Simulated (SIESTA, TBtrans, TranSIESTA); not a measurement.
# Green-function transport: Au(111) with the stacking steps - + -, part 3 of 4

A study of how the conductance of Au(111) with the stacking steps - + - changes with the level of theory. The current runs along the third cell vector; the first and last atoms are layers of the leads.

SIESTA 5.4.2, TranSIESTA 5.4.2 and TBtrans 5.4.2; PBE, numerical atomic orbitals (DZP), PseudoDojo norm-conserving files converted to PSML; other levels are named step by step (the session's first sound run).

So far, transmission at the Fermi level: step 4 (transmission at zero bias, case PBE, DZP) 0.765; step 6 (case basis SZP) 0.761; step 8 (case periodic cell) 0.764. Also open channels of the lead: step 4 0.805; step 6 0.805.

## Step 9: The junction at zero bias, case two zetas on s and p semicore shells

This step: PBE, numerical atomic orbitals (DZP), PseudoDojo norm-conserving files converted to PSML; open system by non-equilibrium Green functions (TranSIESTA 5.4.2).

Changed here: two zetas on s and p semicore shells. A second zeta on the semicore shells lowers the energy and can shift d bands. The electrode was run again at this level first.

The input, DEV.fdf:

```
SystemLabel DEV
NumberOfAtoms 16
NumberOfSpecies 1
%block ChemicalSpeciesLabel
  1 79 Au
%endblock ChemicalSpeciesLabel
LatticeConstant 1.0 Ang
%block LatticeVectors
  2.948635 0.000000 0.000000
  1.474318 2.553593 0.000000
  0.000000 0.000000 38.520810
%endblock LatticeVectors
AtomicCoordinatesFormat Ang
%block AtomicCoordinatesAndAtomicSpecies
  0.000000 0.000000 1.203775 1
  1.474318 0.851198 3.611326 1
  2.948635 1.702395 6.018877 1
  0.000000 0.000000 8.426427 1
  1.474318 0.851198 10.833978 1
  2.948635 1.702395 13.241528 1
  1.474318 0.851198 15.649079 1
  2.948635 1.702395 18.056630 1
  1.474318 0.851198 20.464180 1
  2.948635 1.702395 22.871731 1
  0.000000 0.000000 25.279282 1
  1.474318 0.851198 27.686832 1
  2.948635 1.702395 30.094383 1
  0.000000 0.000000 32.501933 1
  1.474318 0.851198 34.909484 1
  2.948635 1.702395 37.317035 1
%endblock AtomicCoordinatesAndAtomicSpecies
XC.Functional GGA
XC.Authors PBE
PAO.BasisSize DZP
PAO.EnergyShift 0.01 Ry
PAO.SplitNorm 0.15
Mesh.Cutoff 300 Ry
ElectronicTemperature 300 K
Spin non-polarized
MaxSCFIterations 200
SCF.MustConverge true
SCF.DM.Tolerance 0.002
SCF.H.Tolerance 0.03 eV
TS.SCF.DM.Tolerance 0.0001
TS.SCF.H.Tolerance 2.205e-04 Ry
SCF.Mixer.Method Pulay
SCF.Mixer.Weight 0.05
SCF.Mixer.History 10
WriteMullikenPop 1
%block PAO.Basis
Au 4
  n=5 0 2
    0.0 0.0
  n=6 0 2 P 1
    0.0 0.0
  n=5 1 2
    0.0 0.0
  n=5 2 2
    0.0 0.0
%endblock PAO.Basis
%block kgrid.MonkhorstPack
  10 0 0 0.0
  0 10 0 0.0
  0 0 2 0.0
%endblock kgrid.MonkhorstPack
%block TS.Elecs
  Left
  Right
%endblock TS.Elecs
%block TS.Elec.Left
  HS ELEC.TSHS
  DM-init bulk
  chemical-potential Left
  semi-inf-direction -A3
  electrode-position 1
  bulk true
  Eta 0.0001 eV
  Out-of-core true
  tbt.Out-of-core false
%endblock TS.Elec.Left
%block TS.Elec.Right
  HS ELEC.TSHS
  DM-init bulk
  chemical-potential Right
  semi-inf-direction +A3
  electrode-position end -1
  bulk true
  Eta 0.0001 eV
  Out-of-core true
  tbt.Out-of-core false
%endblock TS.Elec.Right
%block TS.ChemPots
  Left
  Right
%endblock TS.ChemPots
%block TS.ChemPot.Left
  mu V/2
  contour.eq
    begin
      C-Left
      T-Left
    end
%endblock TS.ChemPot.Left
%block TS.Contour.C-Left
  part circle
  from -130.0 eV + V/2 to -10 kT + V/2
  points 40
  method g-legendre
%endblock TS.Contour.C-Left
%block TS.Contour.T-Left
  part tail
  from prev to inf
  points 10
  method g-fermi
%endblock TS.Contour.T-Left
%block TS.ChemPot.Right
  mu -V/2
  contour.eq
    begin
      C-Right
      T-Right
    end
%endblock TS.ChemPot.Right
%block TS.Contour.C-Right
  part circle
  from -130.0 eV - V/2 to -10 kT - V/2
  points 40
  method g-legendre
%endblock TS.Contour.C-Right
%block TS.Contour.T-Right
  part tail
  from prev to inf
  points 10
  method g-fermi
%endblock TS.Contour.T-Right
TS.Elecs.Neglect.Principal true
TS.Contours.Eq.Pole 2.5 eV
%block TS.Contours.nEq
  neq
%endblock TS.Contours.nEq
%block TS.Contour.nEq.neq
  part line
  from -|V|/2 - 5 kT to |V|/2 + 5 kT
  delta 0.02 eV
  method mid-rule
%endblock TS.Contour.nEq.neq
Diag.ParallelOverK true
SaveElectrostaticPotential true
DM.UseSaveDM true
SolutionMethod transiesta
TS.Voltage 0 eV
TS.SCF.dQ.Converge false
TS.Contours.nEq.Eta 0.005 eV
```

Run with:

```
$ OMP_NUM_THREADS=1 mpirun -n 4 siesta DEV.fdf > semicore.scf0.out
```

The program printed:

```text
[...]
initatomlists: Number of atoms, orbitals, and projectors:     16   368   400
siesta: k-grid: Number of k-points = 116
ts: Voltage                                         =    0.0000 Volts
Attempting to read DM, EDM from TSDE file... Failed...
Attempting to read DM from file... Failed...
InitMesh: MESH = 30 x 30 x 432 = 388800
[...]
iscf     Eharris(eV)        E_KS(eV)     FreeEng(eV)     dDmax    Ef(eV) dHmax(eV)
[...]
ts-scf:   10   -71860.234353   -71860.235983   -71860.235983  0.000144 -2.826118  0.006112
[...]
ts-scf:   12   -71860.239444   -71860.237876   -71860.237876  0.000122 -2.826118  0.002652
ts-q:   189.687    56.689     0.313    56.689     0.313  0.167E-02
ts-scf:   13   -71860.239292   -71860.238541   -71860.238541  0.000033 -2.826118  0.002096
[...]
SCF Convergence by DM+H criterion
max |DM_out - DM_in|         :     0.0000328473
max |H_out - H_in|      (eV) :     0.0020958425
     Q(TS) - Q(dev)          :     0.0016735290
SCF cycle converged after 13 iterations
Total charge                  [Q]  :    304.00167
Excess charge                [dQ]  :  1.67353E-03
siesta:         Total =  -64507.142109
siesta:         Fermi =      -2.826118
Job completed
```

Run time: 3.1 min. Hardware: 4 MPI ranks of Arm Neoverse V2, shared host; peak memory 0.89 GiB.

The open region is not held to a fixed charge; it ends 0.0017 electron over neutrality, which is small.

## Step 10: Transmission at zero bias, case two zetas on s and p semicore shells

This step: PBE, numerical atomic orbitals (DZP), PseudoDojo norm-conserving files converted to PSML; open system by non-equilibrium Green functions (TBtrans 5.4.2).

The input, TBT.fdf:

```
TS.Voltage 0 eV
%block TBT.k
  18 0 0 0.0
  0 18 0 0.0
  0 0 1 0.0
%endblock TBT.k
%block TBT.Contour.line
  from -1.02 eV to 1.02 eV
  delta 0.04 eV
  method mid-rule
%endblock TBT.Contour.line
TBT.T.Bulk true
TBT.DOS.Gf true
TBT.T.Eig 0
TBT.Elecs.Eta 0.0001 eV
%include DEV.fdf
```

Run with:

```
$ OMP_NUM_THREADS=1 mpirun -n 4 tbtrans TBT.fdf > semicore.tbt0.out
```

The program printed:

```text
[set-up: chosen lines alone; mixer, timer, moment and ruler lines and repeats of a warning are left out throughout]
                           *  WELCOME TO TBtrans  *
reinit: Reading from file TBT.fdf
reinit: System Label: DEV
tbt: Number of transport k-points = 164
tbt: Electronic temperature (reference)             =  300.0000 K
tbt: No applied bias
tbt:           >> Electrodes <<
tbt: >> Left
tbt:   Chemical shift                               =    0.000000 eV
tbt:   Electronic temperature                       =  300.000000 K
[...]
tbt:   Electronic temperature                       =  300.000000 K
tbt:   Electrode self-energy imaginary Eta          =  0.1000E-03 eV
ts:              >> TBtrans contour <<
 Left principal cell is perfect!
 Right principal cell is perfect!
Region (10): [A]-device
  [ 4 -- 13 ]
  [ 1 -- 3 ]
  [ 4 -- 5 ]
  [ 14 -- 16 ]
  [ 12 -- 13 ]
Region (6): [TRI] device region
tbt: [memory] sum of electrode and sparse: 4.579 MB
tbt: Estimated file size of DEV.TBT.nc: 11.846 MB
[...]
Currents (ensure entire Fermi function window):
Left -> Right, V [V] / I [A]:  0.00000     V /  0.00000     A
Left -> Right, V [V] / P [W]:  0.00000     V /  0.00000     W
```

Elapsed: 69 s, on 4 MPI ranks; peak memory 0.19 GiB.

One spin. Table of transmission by energy, zero at the Fermi level:

energy (eV), transmission and a bar from the least value:
```
   -1.000      0.626 
   -0.960      0.645 ##
   -0.880      0.647 ###
   -0.840      0.649 ###
   -0.800      0.652 ###
   -0.720      0.657 ####
   -0.680      0.655 ###
   -0.640      0.660 ####
   -0.560      0.660 ####
   -0.520      0.661 ####
   -0.440      0.663 ####
   -0.400      0.665 #####
   -0.360      0.667 #####
   -0.280      0.710 ##########
   -0.240      0.734 #############
   -0.200      0.745 ##############
   -0.120      0.752 ###############
   -0.080      0.766 #################
   -0.040      0.767 #################
    0.000      0.765 #################
    0.040      0.762 ################
    0.080      0.771 #################
    0.120      0.793 ####################
    0.200      0.787 ###################
    0.240      0.788 ###################
    0.280      0.790 ####################
    0.360      0.794 ####################
    0.400      0.796 ####################
    0.440      0.791 ####################
    0.520      0.784 ###################
    0.560      0.796 ####################
    0.640      0.833 #########################
    0.680      0.840 #########################
    0.720      0.836 #########################
    0.800      0.861 ############################
    0.840      0.871 #############################
    0.880      0.877 ##############################
    0.960      0.878 ##############################
    1.000      0.877 ##############################
```

The conductance is 0.766 G0, within 0.5 % of that of the case PBE, DZP. Per area that is a resistance of 0.00127 Ω µm², or 0.0624 fΩ m² once the contact resistance of the lead's 0.8053 channels (thermal mean) is taken off.

## Step 11: Self-consistent junction, 0 V, case basis SZ

This step: PBE, numerical atomic orbitals (SZ), PseudoDojo norm-conserving files converted to PSML; open system by non-equilibrium Green functions (TranSIESTA 5.4.2).

Changed here: basis SZ. A smaller basis is cheaper as a rule and a larger one more complete; the conductance shows what that is worth. The electrode was run again at this level first.

Edit DEV.fdf of step 9 so:

```diff
@@ -33,3 +33,3 @@
 XC.Authors PBE
-PAO.BasisSize DZP
+PAO.BasisSize SZ
 PAO.EnergyShift 0.01 Ry
@@ -49,13 +49,2 @@
 WriteMullikenPop 1
-%block PAO.Basis
-Au 4
-  n=5 0 2
-    0.0 0.0
-  n=6 0 2 P 1
-    0.0 0.0
-  n=5 1 2
-    0.0 0.0
-  n=5 2 2
-    0.0 0.0
-%endblock PAO.Basis
 %block kgrid.MonkhorstPack
```

Run with:

```
$ OMP_NUM_THREADS=1 mpirun -n 4 siesta DEV.fdf > sz.scf0.out
```

The program printed:

```text
[...]
initatomlists: Number of atoms, orbitals, and projectors:     16   160   400
siesta: k-grid: Number of k-points = 116
ts: Voltage                                         =    0.0000 Volts
Attempting to read DM, EDM from TSDE file... Failed...
Attempting to read DM from file... Failed...
InitMesh: MESH = 30 x 30 x 432 = 388800
[...]
iscf     Eharris(eV)        E_KS(eV)     FreeEng(eV)     dDmax    Ef(eV) dHmax(eV)
[...]
ts-scf:    9   -72055.445273   -72055.443650   -72055.443650  0.000333  2.552827  0.030556
[...]
ts-scf:   11   -72055.440597   -72055.442285   -72055.442285  0.000336  2.552827  0.000710
ts-q:   189.956    56.957     0.042    56.957     0.043 -0.200E-02
ts-scf:   12   -72055.442256   -72055.442270   -72055.442270  0.000004  2.552827  0.000544
[...]
SCF Convergence by DM+H criterion
max |DM_out - DM_in|         :     0.0000037309
max |H_out - H_in|      (eV) :     0.0005442825
     Q(TS) - Q(dev)          :    -0.0019962329
SCF cycle converged after 12 iterations
Total charge                  [Q]  :    303.99800
Excess charge                [dQ]  : -1.99623E-03
siesta:         Total =  -64425.535339
siesta:         Fermi =       2.552827
Job completed
```

It took 17 s on 4 MPI ranks; peak memory 0.71 GiB.

The open region is not held to a fixed charge; it ends 0.002 electron under neutrality, which is small.

## Step 12: Transmission at zero bias, case basis SZ

This step: PBE, numerical atomic orbitals (SZ), PseudoDojo norm-conserving files converted to PSML; open system by non-equilibrium Green functions (TBtrans 5.4.2).

TBT.fdf is that of step 10.

Run with:

```
$ OMP_NUM_THREADS=1 mpirun -n 4 tbtrans TBT.fdf > sz.tbt0.out
```

The program printed:

```text
[set-up: chosen lines alone; mixer, timer, moment and ruler lines and repeats of a warning are left out throughout]
                           *  WELCOME TO TBtrans  *
reinit: Reading from file TBT.fdf
reinit: System Label: DEV
tbt: Number of transport k-points = 164
tbt: Electronic temperature (reference)             =  300.0000 K
tbt: No applied bias
tbt:           >> Electrodes <<
tbt: >> Left
tbt:   Chemical shift                               =    0.000000 eV
tbt:   Electronic temperature                       =  300.000000 K
[...]
tbt:   Electronic temperature                       =  300.000000 K
tbt:   Electrode self-energy imaginary Eta          =  0.1000E-03 eV
ts:              >> TBtrans contour <<
 Left principal cell is perfect!
 Right principal cell is perfect!
Region (10): [A]-device
  [ 4 -- 13 ]
  [ 1 -- 3 ]
  [ 4 -- 5 ]
  [ 14 -- 16 ]
  [ 12 -- 13 ]
Region (6): [TRI] device region
tbt: [memory] sum of electrode and sparse: 1.192 MB
tbt: Estimated file size of DEV.TBT.nc: 5.209 MB
[...]
Currents (ensure entire Fermi function window):
Left -> Right, V [V] / I [A]:  0.00000     V /  0.00000     A
Left -> Right, V [V] / P [W]:  0.00000     V /  0.00000     W
```

Run time: 9.2 s. Hardware: 4 MPI ranks; peak memory 0.2 GiB.

One spin. Table of transmission by energy, zero at the Fermi level:

```tsv
energy (eV)	transmission
-1.000	0.725
-0.920	0.738
-0.880	0.741
-0.800	0.743
-0.720	0.743
-0.640	0.778
-0.600	0.779
-0.520	0.781
-0.440	0.781
-0.360	0.781
-0.320	0.781
-0.240	0.781
-0.160	0.795
-0.120	0.797
-0.040	0.798
0.000	0.824
0.040	0.830
0.120	0.870
0.160	0.870
0.240	0.871
0.320	0.871
0.360	0.871
0.440	0.872
0.520	0.896
0.600	0.902
0.640	0.903
0.720	0.906
0.800	0.907
0.880	0.908
0.920	0.908
1.000	0.916
```

The conductance is 0.819 G0, 7.0 % over that of the case PBE, DZP. Per area that is a resistance of 0.00119 Ω µm².

## Step 13: The ladder of levels

This step: transmission of one junction over levels of basis, functional and code, with cost (SIESTA post-processed).

The levels are set side by side. They share one geometry, unless a row names other leads, so they differ by the settings that each row names.

Times from shared hosts. Ladder, by row:

```tsv
level	program	T at E_F, sum over listed spins	conductance (G0)	r.m.s. of T(E) from the first row	core-minutes, all zero-bias steps
PBE, DZP	TBtrans	0.7646	0.765	0	10.97
basis SZP	TBtrans	0.7615	0.7659	0.01821	4.91
periodic cell	TBtrans	0.7645	0.7652	0.001573	8.24
two zetas on s and p semicore shells	TBtrans	0.7655	0.7657	0.004279	17.65
basis SZ	TBtrans	0.8239	0.8186	0.08217	1.85
```

1e-10 stands for smaller values and for energies where a level's lead has no channel. Table of transmission by energy, zero at the Fermi level:

```tsv
energy (eV)	PBE, DZP	basis SZP	periodic cell	two zetas on s and p semicore shells	basis SZ
-1.000	0.646	0.649	0.649	0.626	0.725
-0.920	0.647	0.650	0.647	0.645	0.738
-0.800	0.652	0.655	0.653	0.652	0.743
-0.680	0.654	0.667	0.654	0.655	0.773
-0.600	0.660	0.661	0.660	0.660	0.779
-0.520	0.661	0.661	0.661	0.661	0.781
-0.400	0.664	0.666	0.665	0.665	0.781
-0.280	0.718	0.738	0.721	0.710	0.781
-0.200	0.746	0.733	0.747	0.745	0.781
-0.120	0.755	0.762	0.757	0.752	0.797
0.000	0.765	0.761	0.764	0.765	0.824
0.120	0.796	0.791	0.795	0.793	0.870
0.200	0.788	0.785	0.788	0.787	0.870
0.280	0.792	0.791	0.792	0.790	0.871
0.400	0.796	0.778	0.796	0.796	0.871
0.520	0.783	0.784	0.783	0.784	0.896
0.600	0.823	0.785	0.825	0.822	0.902
0.680	0.839	0.768	0.839	0.840	0.905
0.800	0.862	0.854	0.863	0.861	0.907
0.920	0.878	0.876	0.878	0.878	0.908
1.000	0.877	0.874	0.877	0.877	0.916
```

## Step 14: The electrode run with other settings

This step: PBE, numerical atomic orbitals (DZP), PseudoDojo norm-conserving files converted to PSML; periodic bulk run (SIESTA 5.4.2).

System of this step: principal layer of the lead. The cell holds 3 atoms: 3 Au. Its edges and angles: a = 2.949 Å, b = 2.949 Å, c = 6.645 Å, α = 90.0°, β = 90.0°, γ = 60.0°. The structure's axis is c.

The input, ELEC.fdf:

```
SystemLabel ELEC
NumberOfAtoms 3
NumberOfSpecies 1
%block ChemicalSpeciesLabel
  1 79 Au
%endblock ChemicalSpeciesLabel
LatticeConstant 1.0 Ang
%block LatticeVectors
  2.948635 0.000000 0.000000
  1.474318 2.553593 0.000000
  0.000000 0.000000 6.644800
%endblock LatticeVectors
AtomicCoordinatesFormat Ang
%block AtomicCoordinatesAndAtomicSpecies
  0.000000 0.000000 1.203775 1
  1.474318 0.851198 3.611326 1
  2.948635 1.702395 6.018877 1
%endblock AtomicCoordinatesAndAtomicSpecies
XC.Functional GGA
XC.Authors PBE
PAO.BasisSize DZP
PAO.EnergyShift 0.01 Ry
PAO.SplitNorm 0.15
Mesh.Cutoff 300 Ry
ElectronicTemperature 300 K
Spin non-polarized
MaxSCFIterations 75
SCF.MustConverge true
SCF.DM.Tolerance 0.0001
SCF.H.Tolerance 0.001 eV
SCF.Mixer.Method Pulay
SCF.Mixer.Weight 0.05
SCF.Mixer.History 10
WriteMullikenPop 1
%block kgrid.MonkhorstPack
  10 0 0 0.0
  0 10 0 0.0
  0 0 14 0.0
%endblock kgrid.MonkhorstPack
Diag.ParallelOverK true
TS.HS.Save true
TS.DE.Save true
```

Run with:

```
$ OMP_NUM_THREADS=1 mpirun -n 4 siesta ELEC.fdf > dzp.v0.lead.out
```

The program printed:

```text
[set-up: chosen lines alone; mixer, timer, moment and ruler lines and repeats of a warning are left out throughout]
                           *  WELCOME TO SIESTA  *
reinit: Reading from file ELEC.fdf
reinit: System Label: ELEC
Semicore shell(s) with  8 electrons included in the valence for Au
%block PAO.Basis                 # Define Basis set
# WARNING: This information might be incomplete!
Au                    5                    # Species label, number of l-shells
 n=5   0   1                         # n, l, Nzeta
   2.437
   1.000
 n=6   0   2                         # n, l, Nzeta
   6.130      4.444
   1.000      1.000
 n=5   1   1                         # n, l, Nzeta
   2.867
   1.000
 n=6   1   1                         # n, l, Nzeta
   6.130
   1.000
 n=5   2   2                         # n, l, Nzeta
   4.668      3.122
   1.000      1.000
%endblock PAO.Basis
siesta: System type = bulk
initatomlists: Number of atoms, orbitals, and projectors:      3    57    75
redata: Spin configuration                          = none
redata: Mesh Cutoff                                 =   300.0000 Ry
redata: Max. number of SCF Iter                     =       75
Total number of electrons:    57.000000
siesta: k-grid: Number of k-points = 760
Attempting to read DM from file... Failed...
InitMesh: MESH = 30 x 30 x 72 = 64800
InitMesh: Mesh cutoff (required, used) =   300.000   324.491 Ry
[...]
iscf     Eharris(eV)        E_KS(eV)     FreeEng(eV)     dDmax    Ef(eV) dHmax(eV)
   scf:    1   -12063.181311   -12083.540000   -12083.542626  1.966649  1.105524 13.275826
   scf:    2   -12088.121806   -12085.903456   -12085.905757  0.171513  0.844698 11.120057
   scf:    3   -12095.579404   -12091.657341   -12091.659622  0.561828 -0.123231  6.789146
   scf:    4   -12093.753339   -12093.115413   -12093.117370  0.293316 -0.884410  0.975548
   scf:    5   -12092.986088   -12093.121376   -12093.123273  0.123909 -0.952361  1.341233
   scf:    6   -12093.175893   -12093.151860   -12093.153784  0.012656 -0.963332  0.726089
   scf:    7   -12093.016775   -12093.131055   -12093.132940  0.096345 -0.980282  1.095307
   scf:    8   -12093.144929   -12093.166278   -12093.168256  0.064060 -1.020686  0.490828
   scf:    9   -12093.166158   -12093.170204   -12093.172166  0.020010 -0.999288  0.193237
   scf:   10   -12093.171527   -12093.170979   -12093.172944  0.004343 -1.002450  0.092136
   scf:   11   -12093.171259   -12093.171202   -12093.173169  0.003773 -1.004327  0.005948
   scf:   12   -12093.171202   -12093.171202   -12093.173169  0.000102 -1.004440  0.005312
mix: Pulay -- inversion failed, > SVD [rank/size] 5 / 9
   scf:   13   -12093.171202   -12093.171203   -12093.173170  0.000170 -1.004565  0.000095
   scf:   14   -12093.171203   -12093.171203   -12093.173170  0.000001 -1.004565  0.000079
SCF Convergence by DM+H criterion
max |DM_out - DM_in|         :     0.0000011562
max |H_out - H_in|      (eV) :     0.0000790858
SCF cycle converged after 14 iterations
[...]
siesta: E_KS(eV) =           -12093.1712
[...]
Max    6.708358    constrained
[...]
siesta: Final energy (eV):
siesta:  Band Struct. =   -1875.031589
siesta:       Kinetic =    3477.415406
siesta:       Hartree =    2218.705045
siesta:         Edftu =       0.000000
siesta:       Eso     =       0.000000
siesta:    Ext. field =       0.000000
siesta:         Exch. =   -2004.761489
siesta:         Corr. =    -124.526398
siesta:     Bulk bias =       0.000000
siesta:   Exch.-corr. =   -2129.287887
siesta:  Ion-electron =   -8259.386702
siesta:       Ion-ion =   -7400.617064
siesta:       Ekinion =       0.000000
siesta: D3 dispersion =       0.000000
siesta:         Total =  -12093.171203
siesta:         Fermi =      -1.004565
siesta: Atomic forces (eV/Ang):
siesta:      1   -0.000018   -0.000009    6.708358
siesta:      2   -0.000001   -0.000000    0.006291
siesta:      3    0.000018    0.000010   -6.707804
siesta: ----------------------------------------
siesta:    Tot   -0.000000    0.000000    0.006845
[...]
WARNING: BASIS_ENTHALPY and BASIS_HARRIS_ENTHALPY files are deprecated. They will be removed in future releases.
[...]
Mulliken Atomic Populations:
Atom #   charge [q] valence [e]  Species
     1    -0.001105   19.001105  Au
     2     0.002055   18.997945  Au
     3    -0.000950   19.000950  Au
--------------------
 Total     0.000000
[...]
Job completed
Job completed
```

Run time: 9.3 s. Hardware: 4 MPI ranks; peak memory 0.64 GiB.

The run finished. A setting was moved off its sound value on purpose, so it serves as a test and not as the result.

The fault put into the input: an electrode period that doesn't match its atoms (period = 6.6448).

The electrode cell no longer repeats the junction's end layers, so its self-energy belongs to another crystal; the period must be that of the atoms.

[end of part 3 of 4]

[Logs are printed without paths, hosts, clocks, repeated set-up lines and the standing remarks that a program may print on its own settings, such as how far it seeks lower states.]

[Hosts, paths, dates, database ids (printed as entryN), source tags and the programs' standing remarks are cut or masked in the printed files.]

[The hand estimate by Mott's formula is printed only where it lies within 25 % of the full integral.]
